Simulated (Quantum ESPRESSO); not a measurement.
# Cu (Fm-3m): pw.x, ph.x and EPW, part 2 of 4

Wanted: λ, Tc and ρ(T) of Cu (Fm-3m) from Quantum ESPRESSO and EPW.

Quantum ESPRESSO 7.5; DFT PBE, scalar-relativistic, plane waves, SG15 1.2 norm-conserving pseudopotentials.

So far. Step 2 (Relaxation): The volume ends at 11.75 Å³ an atom, -0.5 % from the start. Step 3 (Ground state): The Fermi level lies at 17.64 eV and the pressure is -0.28 GPa.

## (4) Phonons on the coarse mesh (continued)

Frequencies at the irreducible wavevectors:

| q1 | q2 | q3 | star | mode 1 (cm⁻¹) | mode 2 (cm⁻¹) | mode 3 (cm⁻¹) |
| --- | --- | --- | --- | --- | --- | --- |
| 0 | 0 | 0 | 1 | 23.6 | 23.6 | 23.6 |
| 0 | 0 | 0.1667 | 8 | 62.8 | 62.8 | 135.4 |
| 0 | 0 | 0.3333 | 8 | 103.3 | 103.3 | 223.8 |
| 0 | 0 | 0.5 | 4 | 119.9 | 119.9 | 254.3 |
| 0 | 0.1667 | 0.1667 | 6 | 92.5 | 92.5 | 133.9 |
| 0 | 0.1667 | 0.3333 | 24 | 123.3 | 123.7 | 205.3 |
| 0 | 0.1667 | 0.5 | 24 | 133.8 | 151.2 | 241.4 |
| 0 | 0.1667 | -0.3333 | 24 | 119.3 | 157.1 | 232.2 |
| 0 | 0.1667 | -0.1667 | 12 | 82.9 | 128.3 | 186 |
| 0 | 0.3333 | 0.3333 | 6 | 151.9 | 151.9 | 221.9 |
| 0 | 0.3333 | 0.5 | 24 | 160.2 | 177.8 | 235.6 |
| 0 | 0.3333 | -0.3333 | 12 | 146.8 | 211 | 213.2 |
| 0 | 0.5 | 0.5 | 3 | 173.2 | 173.2 | 248.3 |
| 0.1667 | 0.3333 | 0.5 | 24 | 141.3 | 173.6 | 224.8 |
| 0.1667 | 0.3333 | -0.3333 | 24 | 154.8 | 192.6 | 225.8 |
| 0.1667 | 0.5 | -0.3333 | 12 | 171.5 | 193 | 229.4 |

The lowest mode off the zone centre lies at 62.8 cm⁻¹ and the highest of all solved modes at 254 cm⁻¹, so the solved wavevectors are stable. The acoustic modes at the centre lie within 24 cm⁻¹ of zero before the sum rule is imposed.

## (5) Bands for the check

Bands on a path serve later as the test of the Wannier interpolation; inside the frozen window, points that lie on the coarse mesh match by construction, and those between them test it.

The input, bands.in:

```
&control
   calculation = 'bands'
   prefix = 'x'
   outdir = './tmp'
   pseudo_dir = './pseudo'
   verbosity = 'high'
/
&system
   ibrav = 0
   nat = 1
   ntyp = 1
   ecutwfc = 75.0
   occupations = 'smearing'
   smearing = 'mv'
   degauss = 0.02
   nbnd = 32
/
&electrons
   conv_thr = 1.0d-10
/
ATOMIC_SPECIES
 Cu     63.5460  Cu.upf
CELL_PARAMETERS angstrom
     0.000000000    1.804438100    1.804438100
     1.804438100    0.000000000    1.804438100
     1.804438100    1.804438100    0.000000000
ATOMIC_POSITIONS crystal
 Cu     0.000000000   0.000000000   0.000000000
K_POINTS crystal
48
 0.37500000 0.37500000 0.75000000 0.02083333
 0.35156250 0.35156250 0.70312500 0.02083333
 0.32812500 0.32812500 0.65625000 0.02083333
 0.30468750 0.30468750 0.60937500 0.02083333
[the list of k-points goes on]
```

Started as:

```console
$ OMP_NUM_THREADS=1 mpirun -n 16 pw.x -nk 16 -in bands.in > bands.out
```

The log of the run:

```text
[banner, memory and clock lines left out]
[...]
number of Kohn-Sham states=           32
```

Wall time 1.5 s (16 MPI ranks of Arm Neoverse V2, shared host); 23 s of CPU time.

## (6) States on the coarse mesh

Wannier functions need the states on a full uniform k mesh, and the couplings need it to be a multiple of the q mesh.

The input, nscf.in:

```
&control
   calculation = 'nscf'
   prefix = 'x'
   outdir = './tmp'
   pseudo_dir = './pseudo'
   verbosity = 'high'
/
&system
   ibrav = 0
   nat = 1
   ntyp = 1
   ecutwfc = 75.0
   occupations = 'smearing'
   smearing = 'mv'
   degauss = 0.02
   nbnd = 32
/
&electrons
   conv_thr = 1.0d-11
/
ATOMIC_SPECIES
 Cu     63.5460  Cu.upf
CELL_PARAMETERS angstrom
     0.000000000    1.804438100    1.804438100
     1.804438100    0.000000000    1.804438100
     1.804438100    1.804438100    0.000000000
ATOMIC_POSITIONS crystal
 Cu     0.000000000   0.000000000   0.000000000
K_POINTS crystal
1728
 0.00000000 0.00000000 0.00000000 0.00057870
 0.00000000 0.00000000 0.08333333 0.00057870
 0.00000000 0.00000000 0.16666667 0.00057870
 0.00000000 0.00000000 0.25000000 0.00057870
[the list of k-points goes on]
```

Started as:

```console
$ OMP_NUM_THREADS=1 mpirun -n 16 pw.x -nk 16 -in nscf.in > nscf.out
```

The log of the run:

```text
[banner, memory and clock lines left out]
[...]
number of Kohn-Sham states=           32
     the Fermi energy is    17.6389 ev
```

The job ended after 34 s (16 MPI ranks).

## (7) Wannier functions and couplings

Projections Cu s, p, d start 9 Wannier functions; states up to 2.5 eV over the Fermi level are frozen, and the projected functions are kept without the localisation step. Hamiltonian, force constants and couplings go to real space.

The input, epw1.in:

```
--
&inputepw
   prefix = 'x'
   outdir = './tmp'
   dvscf_dir = './save'
   elph = .true.
   etf_mem = 1
   nbndsub = 9
   bands_skipped = 'exclude_bands = 1-4'
   use_ws = .true.
   vme = 'wannier'
   asr_typ = 'crystal'
   nk1 = 12
   nk2 = 12
   nk3 = 12
   nq1 = 6
   nq2 = 6
   nq3 = 6
   amass(1) = 63.546
   epwwrite = .true.
   epwread = .false.
   wannierize = .true.
   num_iter = 0
   dis_win_max = 57.64
   dis_froz_max = 20.139
   proj(1) = 'Cu:s;p;d'
   wdata(1) = 'dis_num_iter = 600'
   wdata(2) = 'guiding_centres = .true.'
   wdata(3) = 'num_print_cycles = 50'
   wdata(4) = 'dis_mix_ratio = 0.7'
   band_plot = .true.
   filkf = 'path.dat'
   filqf = 'path.dat'
   fsthick = 100.0
   efermi_read = .true.
   fermi_energy = 17.6389
/
```

Started as:

```console
$ OMP_NUM_THREADS=1 mpirun -n 16 epw.x -nk 16 -in epw1.in > epw1.out
```

The log of the run:

```text
[the first part of the log is left out]
     Number of WS vectors for phonons      279
     Number of WS vectors for electron-phonon      279
     Maximum number of cores for efficient parallelization      279
     Inside velocity step 1
     Velocity matrix elements calculated
     Writing Hamiltonian, Dynamical matrix and EP vertex in Wann rep to file
     ===================================================================
     Memory usage:  VmHWM =      1161Mb
                   VmPeak =      1757Mb
     ===================================================================
     Using q-mesh file: path.dat
     WARNING: q-point weigths do not add up to 1 [loadqmesh_serial]
     Size of q point mesh for interpolation:         48
     Using k-mesh file: path.dat
     WARNING: k-point weigths do not add up to 1 [loadkmesh_para]
     Size of k point mesh for interpolation:         48
     Fermi energy coarse grid =  17.638912 eV
     ===================================================================
     Fermi energy is read from the input file: Ef =  17.638900 eV
     ===================================================================
     Skipping    4 occupied bands:
     The Fermi level will be determined with  11.00000 electrons
              ibndmin =     1  ebndmin =     8.292 eV
              ibndmax =     9  ebndmax =    45.879 eV
     Number of ep-matrix elements per pool :          729 ~=    5.70 Kb (@ 8 bytes/ DP)
     We only need to compute       48 q-points
     ===================================================================
     Memory usage:  VmHWM =      1161Mb
                   VmPeak =      1757Mb
     ===================================================================
```

Wall time 19 min (16 MPI ranks).

This step gave:

```
r.m.s. error of the interpolated bands from 2 eV under to 1 eV over the Fermi level : 5.9 meV
largest error in that range                                                         : 29.4 meV
lowest interpolated frequency on the path                                           : 0 cm⁻¹
```

Electronic bands along the path, in eV, zero at the Fermi level; # counts the bands kept:

| point | #3 | #4 | #5 | #6 | #7 | #8 | #9 | #10 |
| --- | --- | --- | --- | --- | --- | --- | --- | --- |
| K | -2.73 | -2.01 | -1.63 | 4.40 | 5.81 | 7.94 | 15.30 | 19.43 |
| halfway | -2.95 | -2.48 | -2.46 | -1.44 | 13.15 | 13.91 | 24.09 | 24.17 |
| Γ | -2.99 | -2.99 | -2.15 | -2.15 | 22.94 | 25.50 | 25.50 | 25.50 |
| 0.54 of the way | -2.84 | -2.84 | -2.02 | -2.02 | 11.63 | 22.60 | 22.85 | 22.85 |
| L | -3.02 | -1.57 | -1.57 | -0.97 | 3.84 | 21.37 | 22.29 | 22.29 |
| 0.45 of the way | -2.97 | -2.60 | -1.63 | 1.80 | 4.24 | 15.01 | 15.47 | 23.50 |
| W | -3.50 | -2.19 | -1.44 | 6.28 | 6.28 | 8.39 | 8.92 | 28.49 |
| 0.43 of the way | -2.55 | -1.90 | -1.44 | 3.55 | 7.60 | 9.54 | 10.63 | 22.61 |
| X | -1.59 | -1.43 | -1.43 | 1.55 | 7.21 | 13.22 | 13.22 | 17.69 |

The same for Wannier interpolation:

| point | #3 | #4 | #5 | #6 | #7 | #8 | #9 |
| --- | --- | --- | --- | --- | --- | --- | --- |
| K | -2.73 | -2.01 | -1.63 | 4.53 | 6.78 | 9.20 | 15.36 |
| Γ | -2.99 | -2.99 | -2.15 | -2.15 | 27.12 | 27.12 | 27.12 |
| L | -3.02 | -1.57 | -1.57 | -0.97 | 4.21 | 22.29 | 22.29 |
| W | -3.50 | -2.19 | -1.44 | 7.17 | 7.17 | 8.92 | 11.57 |
| X | -1.59 | -1.43 | -1.43 | 1.55 | 8.56 | 13.22 | 13.22 |

The first set of electronic bands as a text plot (rows in eV, shown from -8.0 to 8.0 only):

```
    7.7 |*                                                ****
    7.0 |   *                                            *    ***
    6.3 |  *                           *              ***
    5.7 |*                                           **
    5.0 | *                             **         ***   *
    4.3 |**                               *    **** *     *
    3.7 |                                  ****    *       **
    3.0 |  *                                                 *
    2.3 |                                         *           *
    1.7 |   *                                    *             **
    1.0 |    *                                 **
    0.3 |                                     *
   -0.3 |     ***                            *
   -1.0 |        *                        ***
   -1.7 |****     ***                ****************************
   -2.3 |****************************  *     **  *************
   -3.0 |****   ************************************     **
   -3.7 | ***********                            **********
   -4.3 |*******                               ****  ************
   -5.0 |       *                       *******               ***
   -5.7 |        *                    **
   -6.3 |         *                  *
   -7.0 |          *                *
   -7.7 |           *              *
         K                 Γ               L            W       X
```

Phonon branches along the path, in cm⁻¹:

| point | branch 1 | branch 2 | branch 3 |
| --- | --- | --- | --- |
| K | 155 | 199 | 224 |
| halfway | 90 | 139 | 198 |
| Γ | 0 | 0 | 0 |
| 0.54 of the way | 87 | 87 | 195 |
| L | 118 | 118 | 253 |
| 0.45 of the way | 136 | 164 | 238 |
| W | 170 | 211 | 211 |
| 0.43 of the way | 170 | 186 | 232 |
| X | 172 | 172 | 247 |

The phonon branches as a text plot (rows in cm⁻¹):

```
    248 |                               *********             ***
    237 |                              *         **        ***
    227 |*                            *            *      *
    216 | *******                    *              ***  *
    206 | **     *                                   *****
    195 |*  *     *                 *               *     *
    185 |    *     *                               *       ***
    174 |     **                   *              *    **********
    164 |       *   *                            *   **
    153 |**      *               **            **  **
    142 |  *      *  **                       *   *
    132 |   **                               * ***
    121 |     **   *   *        *         *****
    111 |       *   *                  ***
    100 |        *             *     **
     90 |         *  ** *           *
     79 |          *   *           *
     69 |           *         *  **
     58 |            ** **      *
     47 |              *
     37 |               **   * *
     26 |                **   *
     16 |                 *  *
      5 |                  **
         K                 Γ               L            W       X
```

Near the Fermi level the interpolated bands miss those of pw.x by 6 meV r.m.s. and 29 meV at most, each level matched to the nearest interpolated one; the r.m.s. value is under the 60 meV set for going on.

## (8) Coupling and Tc: fine k 20×20×20, q 10×10×10, width 0.15 eV, window 0.61 eV

The couplings are interpolated to a fine mesh near the Fermi level; their sum gives α²F and λ, and the linearised gap equation gives Tc.

The input, a2f-1.in:

```
--
&inputepw
   prefix = 'x'
   outdir = './tmp'
   dvscf_dir = './save'
   elph = .true.
   etf_mem = 1
   nbndsub = 9
   bands_skipped = 'exclude_bands = 1-4'
   use_ws = .true.
   vme = 'wannier'
   asr_typ = 'crystal'
   nk1 = 12
   nk2 = 12
   nk3 = 12
   nq1 = 6
   nq2 = 6
   nq3 = 6
   amass(1) = 63.546
   epwwrite = .false.
   epwread = .true.
   wannierize = .false.
   nkf1 = 20
   nkf2 = 20
   nkf3 = 20
   nqf1 = 10
   nqf2 = 10
   nqf3 = 10
   mp_mesh_k = .true.
   ephwrite = .true.
   eliashberg = .true.
   liso = .true.
   limag = .true.
   tc_linear = .true.
   tc_linear_solver = 'lapack'
   fsthick = 0.61
   degaussw = 0.15
   degaussq = 0.5
   nqstep = 500
   muc = 0.13
   wscut = 0.3
   nsiter = 500
   nstemp = 7
   temps = 0.5 1.0 2.0 4.0 8.0 16.0 32.0
/
```

Started as:

```console
$ OMP_NUM_THREADS=1 mpirun -n 16 epw.x -nk 16 -in a2f-1.in > a2f-1.out
```

The log of the run:

```text
[the first part of the log is left out]
                  Fermi level (eV) =    0.176681072622676D+02
     DOS(states/spin/eV/Unit Cell) =    0.134501482416936D+00
            Electron smearing (eV) =    0.150000000000000D+00
                 Fermi window (eV) =    0.610000000000000D+00
     Finish writing .ephmat files
     ===================================================================
     Memory usage:  VmHWM =        82Mb
                   VmPeak =       688Mb
     ===================================================================
     Finish writing dos file x.dos
     Finish writing phdos files x.phdos and x.phdos_proj
     ===================================================================
     Solve isotropic Eliashberg equations
     ===================================================================
     Finish reading freq file
                  Fermi level (eV) =     1.7668107262E+01
     DOS(states/spin/eV/Unit Cell) =     1.3450148242E-01
            Electron smearing (eV) =     1.5000000000E-01
                 Fermi window (eV) =     6.1000000000E-01
     Nr irreducible k-points within the Fermi shell =        44 out of       256
           1 bands within the Fermi window
     Finish reading egnv file
     Max nr of q-points =       222
     Finish reading ikmap files
     Start reading .ephmat files
     Finish reading .ephmat files
     a2f file is not found to estimate initial gap: calculating a2f files
     Finish reading a2f file
     Electron-phonon coupling strength =    0.1324135
     Estimated Tc using McMillan expression = ******** K for muc =   0.1300
     Estimated Tc using Allen-Dynes modified McMillan expression = ******** K
     Estimated Tc using SISSO machine learning model = ******** K
     Estimated w_log =  18.8037 meV
     Estimated BCS superconducting gap using McMillan Tc = ******** meV
     Start: Solving (isotropic) linearized Eliashberg equation with solver = lapack
     For the first Temp.    0.50  K
       Total number of frequency points nsiw(     1) =   1108
       Cutoff frequency wscut =     0.3001
     Superconducting transition temp. Tc is the one which has Max. eigenvalue close to 1
      -----------------------------------------------------------------
             Temp.       Max.         nsiw     wscut    Nr. of iters
             (K)       eigenvalue    (itemp)   (eV)      to Converge
      -----------------------------------------------------------------
             0.50      0.2177642     1108      0.3001        1
             1.00      0.1903262      554      0.3002        1
             2.00      0.1615319      277      0.3005        1
             4.00      0.1313560      139      0.3021        1
             8.00      0.0991483       69      0.3010        1
            16.00      0.0659931       35      0.3075        1
            32.00      0.0326782       17      0.3032        1
      -----------------------------------------------------------------
     Finish: Solving (isotropic) linearized Eliashberg equation
```

Wall time 4.4 min (16 MPI ranks).

(Continued in part 3 of 4.)

[The logs of pw.x and epw.x are selected lines.]

[Logs are printed without paths, hosts, clocks, repeated set-up lines and the standing remarks that a program may print on its own settings, such as how far it seeks lower states.]

[Hosts, paths, dates, database ids (printed as entryN), source tags and the programs' standing remarks are cut or masked in the printed files.]
